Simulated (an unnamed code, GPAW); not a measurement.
# Ballistic transport through a Pd chain with one Cu atom in line, from relaxation to T(E), part 3 of 3

How well does a Pd chain with one Cu atom in line conduct once its atoms have relaxed, and how much do cheaper levels lose?

GPAW 26.7.0 and the unnamed code; unnamed-code plane waves; relaxation of the junction with the lead ends held (the session's first sound run).

So far, transmission at the Fermi level (one spin): step 3 (plane waves, PBE) 1.59; step 5 (single-zeta polarised basis, PBE, GPAW) 1.27; step 6 (minimal basis, PBE, GPAW) 1.31; step 7 (RPBE in the dzp basis: xc = "RPBE") 1.51; step 8 (without the relaxation: geometry = "as built", PBE, GPAW) 2.73.

### 11. Broadening 1e-06, k-points along the lead 2

The broadening keeps the Green's functions finite; too large a value absorbs electrons where channels are open and leaks them where none are. The lead's own mesh along the current sets its density and potential; where the lead is aligned to the junction's end layer, a rigid shift drops out.

This step: GPAW LCAO, PAW setups; Landauer transmission from Green's functions with principal layers (ASE), zero bias (GPAW 26.7.0).

run.py reads:

```python
import json
import numpy as np
from ase import Atoms
from ase.transport.calculators import TransportCalculator
from gpaw import GPAW, FermiDirac
from gpaw.lcao.tools import get_lcao_hamiltonian
from scipy.linalg import eigh

# The junction with lead layers at both ends, along the third cell vector
device = Atoms(
    ['Pd', 'Pd', 'Pd', 'Pd', 'Pd', 'Pd', 'Pd', 'Pd', 'Cu', 'Pd', 'Pd', 'Pd', 'Pd', 'Pd', 'Pd', 'Pd', 'Pd'],
    positions=[
        [4.50000, 4.50000, 1.25000],
        [4.50000, 4.50000, 3.75000],
        [4.50000, 4.50000, 6.25000],
        [4.50000, 4.50000, 8.75000],
        [4.50000, 4.50000, 11.25000],
        [4.50000, 4.50000, 13.75000],
        [4.52742, 4.68509, 16.27844],
        [4.42788, 4.01561, 18.78061],
        [4.51599, 4.72088, 21.12235],
        [4.48727, 4.01314, 23.46721],
        [4.49995, 4.68993, 25.96752],
        [4.50000, 4.50000, 28.49600],
        [4.50000, 4.50000, 30.99600],
        [4.50000, 4.50000, 33.49600],
        [4.50000, 4.50000, 35.99600],
        [4.50000, 4.50000, 38.49600],
        [4.50000, 4.50000, 40.99600]],
    cell=[[9.0, 0.0, 0.0], [0.0, 9.0, 0.0], [0.0, 0.0, 42.246]],
    pbc=True)

# One principal layer of the lead: the first 5 atoms of the device
lead = Atoms(
    ['Pd', 'Pd', 'Pd', 'Pd', 'Pd'],
    positions=[
        [4.50000, 4.50000, 1.25000],
        [4.50000, 4.50000, 3.75000],
        [4.50000, 4.50000, 6.25000],
        [4.50000, 4.50000, 8.75000],
        [4.50000, 4.50000, 11.25000]],
    cell=[[9.0, 0.0, 0.0], [0.0, 9.0, 0.0], [0.0, 0.0, 12.5]],
    pbc=True)

settings = dict(mode='lcao', basis='dzp', xc='PBE', h=0.2,
                occupations=FermiDirac(0.1), maxiter=250,
                mixer=dict(beta=0.1, nmaxold=8, weight=100.0),
                convergence=dict(density=0.0001))
energies = np.arange(-2, 2 + 1e-9, 0.025)
eta = 1e-06
n1, n2 = 1, 1
# k and -k transmit alike, so half of the mesh across the current serves
mesh = [(i, j) for i in range(n1) for j in range(n2) if (i, j) <= (-i % n1, -j % n2)]
weights = np.array([1 if (i, j) == (-i % n1, -j % n2) else 2 for i, j in mesh]) / (n1 * n2)


def ground_state(atoms, size, txt):
    atoms.calc = GPAW(kpts={'size': size, 'gamma': True}, symmetry={'tolerance': 1e-3}, txt=txt, **settings)
    atoms.get_potential_energy()
    return atoms.calc.get_fermi_level()


def blocks(atoms, fermi, points, nz, cells):
    """H - E_F S and S between cell 0 and the cells above it, at each point across the current."""
    kz = np.arange(nz) / nz
    calc = atoms.calc.fixed_density(kpts=[(*k, z) for k in points for z in kz], symmetry='off', txt=None)
    H, S = get_lcao_hamiltonian(calc)
    H = (H - fermi * S).reshape(len(H), len(points), nz, *S.shape[1:])
    S = S.reshape(H.shape[1:])
    phases = [np.exp(-2j * np.pi * kz * R) / nz for R in cells]
    return [(np.einsum('skzij,z->ksij', H, p), np.einsum('kzij,z->kij', S, p)) for p in phases]


def pair(a, b):
    return np.block([[a, b], [b.T.conj(), a]])


def count_channels(h, s, cells, nk=240):
    """Half the number of times that the lead's bands cross each energy, unfolded to its shortest repeat."""
    b = len(h) // cells
    bands = []
    for k in (np.arange(nk + 1) + 0.5) / nk:
        hk, sk = h[:b, :b].copy(), s[:b, :b].copy()
        for R in range(1, cells):
            phase, block = np.exp(2j * np.pi * k * R), slice(R * b, (R + 1) * b)
            hk += h[:b, block] * phase + (h[:b, block] * phase).T.conj()
            sk += s[:b, block] * phase + (s[:b, block] * phase).T.conj()
        w, u = eigh(sk)
        x = u[:, w > 1e-5] / w[w > 1e-5]**0.5  # drop near-dependent combinations
        bands.append(np.r_[eigh(x.T.conj() @ hk @ x, eigvals_only=True), [1e9] * (w <= 1e-5).sum()])
    below = np.array(bands)[:, :, None] < energies
    return (below[1:] != below[:-1]).sum((0, 1)) / 2


fermi_lead = ground_state(lead, (1, 1, 2), 'lead.txt')
fermi_device = ground_state(device, (1, 1, 2), 'device.txt')
T, channels, eigen, tail, misfit, shifts = [], [], [], 0.0, 0.0, []
for first in range(0, len(mesh), 384):
    points = [(i / n1, j / n2) for i, j in mesh[first:first + 384]]
    (H0k, S0k), (H1k, S1k), (H2k, _) = blocks(lead, fermi_lead, points, 5, range(3))
    [(Hk, Sk)] = blocks(device, fermi_device, points, 2, [0])
    tail = max(tail, abs(H2k).max())
    for H0, S0, H1, S1, H, S in zip(H0k, S0k, H1k, S1k, Hk, Sk):
        n = len(S0)
        # Shift the lead onto the potential of the device's first layer
        shift = ((H[:, 0, 0] - H0[:, 0, 0]) / S0[0, 0]).real.mean()
        shifts.append(shift)
        misfit = max(misfit, abs(H[:, :n, :n] - H0 - shift * S0).max())
        Tk, Ck, Ek = [], [], []
        for s in range(len(H)):
            t = s % len(H0)  # a lead without moments serves both spins
            h1, s1 = pair(H0[t] + shift * S0, H1[t] + shift * S1), pair(S0, S1)
            leads = dict(h1=h1, s1=s1, energies=energies, eta=eta, eta1=eta, eta2=eta)
            calc = TransportCalculator(h=H[s], s=S, eigenchannels=3, **leads)
            Tk.append(calc.get_transmission())
            Ek.append(np.sort(calc.eigenchannels_ne, axis=0)[::-1])
            Ck.append(count_channels(h1, s1, 10))
        T.append(Tk)
        channels.append(Ck)
        eigen.append(Ek)
T, channels = np.array(T), np.array(channels)
mean, open_channels = np.einsum('kse,k->se', T, weights), np.einsum('kse,k->se', channels, weights)

print(f'basis functions: device {len(S)}, principal layer {n}')
print(f'Fermi level: lead {fermi_lead:.4f} eV, device {fermi_device:.4f} eV; lead shifted by {np.mean(shifts):.4f} eV')
print(f'largest coupling past the next layer {tail:.2e} eV, largest misfit of the first layer {misfit:.3f} eV')
print('  E-E_F (eV)   ' + 'T (one spin)  channels')
for e, t, c in zip(energies, mean.T, open_channels.T):
    print(f'{e:10.3f}  ', *[f'{x:11.4e}' for x in t], *[f'{x:9.4f}' for x in c])

kT = 8.617333e-5 * 300
fine = np.linspace(energies[0], energies[-1], 4001)
both = np.exp(np.interp(fine, energies, np.log(np.maximum(mean.sum(0) * 2 / len(mean), 1e-30))))
fermi = lambda mu: 1 / (1 + np.exp(np.clip((fine - mu) / kT, -200, 200)))
slope = fermi(0) * (1 - fermi(0)) / kT
G = np.trapezoid(both * slope, fine) / 2
seebeck = -np.trapezoid(both * slope * fine, fine) / (2 * G * 300) * 1e6
print(f'conductance at 300 K: {G:.5g} G0 a cell; thermopower {seebeck:.4g} uV/K')
bias = [0.1, 0.2, 0.5, 1.0, 1.5, 2.0]
current = [38.74 * np.trapezoid(both * (fermi(V / 2) - fermi(-V / 2)), fine) for V in bias]
for V, I in zip(bias, current):
    print(f'current from the zero-bias T(E) at {V} V: {I:.5g} uA')
zero = abs(energies).argmin()
json.dump(dict(energies=energies.tolist(), T=mean.tolist(), channels=open_channels.tolist(), G=G, seebeck=seebeck,
               bias=bias, current=current, tail=tail, misfit=misfit, shift=np.mean(shifts), n_device=len(S), n_lead=n,
               fermi=[fermi_lead, fermi_device], energy=device.get_potential_energy(),
               moments=device.get_magnetic_moments().tolist(), mesh=mesh, weights=weights.tolist(),
               T_k=T[:, :, zero].tolist(), eigen=np.array(eigen[0]).tolist()), open('result.json', 'w'))
```

On the command line:

```sh
$ OMP_NUM_THREADS=1 OPENBLAS_NUM_THREADS=1 python run.py
```

The run finished with changed settings (eta = 1e-06 and lead_nz = 2); it serves as a test.

The two runs compared:

| quantity | this run | sound run | difference |
| --- | --- | --- | --- |
| conductance (G₀) | 1.5536 | 1.5046 | 0.0489 |
| largest coupling past the next principal layer (eV) | 1.068e-4 | 1.071e-4 | -2.8e-7 |
| largest misfit of the first principal layer (eV) | 0.093471 | 0.011637 | 0.0818 |
| shift that aligns the lead (eV) | 0.019660 | -0.0021362 | 0.0218 |
| transmission at the Fermi level (one spin) | 1.6221 | 1.5192 | 0.103 |

One result that differs is the transmission at the Fermi level (one spin), 1.62 against 1.52.

### 12. Outcome

```json
{
  "conductance": "1.50 G₀",
  "transmission at the Fermi level, mean of the spins": "1.52",
  "open channels of the lead there": "4"
}
```

In the dzp basis the junction conducts 1.50 G₀ at 300 K, with T = 1.52 a spin at the Fermi level; no smaller basis tried comes within 10 % of that conductance. Relaxation moved atoms by up to 0.49 Å and took the conductance from 2.65 to 1.50 G₀, as a ratio a larger change than the step from dzp to the minimal basis. Plane waves (PBE) give T = 1.59 there. The scatterer reflects about 62 % of the incoming channels at the Fermi level. At the Fermi level the three most open eigenchannels pass 0.96, 0.38 and 0.16. Measured against the first run (pw-pbe), the nearest curve is that of sz (r.m.s. 0.13) and the farthest that of asbuilt (0.60). Wall time: 73 s (pw-pbe), on a shared host; the plane-wave run used 4 threads. The leads kept an estimated spacing and the cell its length, so the junction may be under some tension or compression. The run had no spin polarisation, so a magnetic state, which chains and small molecules with open shells often have, wasn't tested. An evenly spaced straight chain is an idealisation: free chains tend to dimerise, zigzag or, where a band edge lies near the Fermi level, turn magnetic. The currents use the zero-bias T(E) throughout, which holds only while the bias is small against the distance to the nearest feature. The thermopower isn't quoted: it samples T(E) farther from the Fermi level than the conductance does, and the energy grid wasn't tested for it.

[Logs are printed without paths, hosts, clocks, repeated set-up lines and the standing remarks that a program may print on its own settings, such as how far it seeks lower states.]

[Hosts, paths, dates, database ids (printed as entryN), source tags and the programs' standing remarks are cut or masked in the printed files.]
